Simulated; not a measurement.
```json
{"subject": "SrZn3, from a guessed structure to a relaxed one", "lattice_ang": [[7.1086, -0.0, 0.0], [-3.5543, 6.1562, 0.0], [0.0, 0.0, 4.2965]], "atoms": [["Sr", 0.6667, 0.3333, 0.75], ["Sr", 0.3333, 0.6667, 0.25], ["Zn", 0.7435, 0.8717, 0.75], ["Zn", 0.1283, 0.2565, 0.75], ["Zn", 0.1283, 0.8717, 0.75], ["Zn", 0.2565, 0.1283, 0.25], ["Zn", 0.8717, 0.7435, 0.25], ["Zn", 0.8717, 0.1283, 0.25]], "method": "DFT, PBE, plane-wave PAW, files of the set soft_1, scalar-relativistic, no spin, cell and ions relaxed at zero pressure; PAW set soft_1 (and 1 further level or step)", "program": "unnamed code", "settings_of_one_run": "cutoff 420 eV, 5×5×6 k-mesh, Fermi-Dirac occupations, smearing width 0.05 eV, PAW set soft 1", "cost": "2 runs, 60 s in all on 4 threads of Arm Neoverse V2, shared host (the runs of this entry)", "notes": "Bands cross the Fermi level, so it is a metal or semimetal at this level.", "results": {"space_group_relaxed": "P6_3/mmc", "conventional_cell": "a = 7.109, b = 7.109, c = 4.296 Å; α = 90.0°, β = 90.0°, γ = 120.0°", "volume_per_atom": "23.50 Å³ (guess 20.92)"}}
```

```json
{"subject": "SrZn3, from a guessed structure to a relaxed one", "lattice_ang": [[7.0995, 0.0, 0.0], [-3.5498, 6.1483, 0.0], [0.0, 0.0, 4.3016]], "atoms": [["Sr", 0.6667, 0.3333, 0.25], ["Sr", 0.3333, 0.6667, 0.75], ["Zn", 0.8715, 0.1285, 0.75], ["Zn", 0.2569, 0.1285, 0.75], ["Zn", 0.8715, 0.7431, 0.75], ["Zn", 0.1285, 0.8715, 0.25], ["Zn", 0.7431, 0.8715, 0.25], ["Zn", 0.1285, 0.2569, 0.25]], "method": "DFT, PBE, plane-wave PAW, files of the set soft_1, scalar-relativistic, no spin, cell and ions relaxed at zero pressure; PAW set soft_1 (and 1 further level or step)", "program": "unnamed code", "settings_of_one_run": "cutoff 420 eV, 5×5×6 k-mesh, Fermi-Dirac occupations, smearing width 0.05 eV, PAW set soft 1", "cost": "2 runs, 54 s in all on 4 threads of Arm Neoverse V2, shared host (the runs of this entry)", "notes": "Bands cross the Fermi level, so it is a metal or semimetal at this level.", "results": {"space_group_relaxed": "P6_3/mmc", "conventional_cell": "a = 7.100, b = 7.100, c = 4.302 Å; α = 90.0°, β = 90.0°, γ = 120.0°", "volume_per_atom": "23.47 Å³ (guess 21.12)"}}
```

[Logs are printed without paths, hosts, clocks, repeated set-up lines and the standing remarks that a program may print on its own settings, such as how far it seeks lower states.]

[Hosts, paths, dates, database ids (printed as entryN), source tags and the programs' standing remarks are cut or masked in the printed files.]
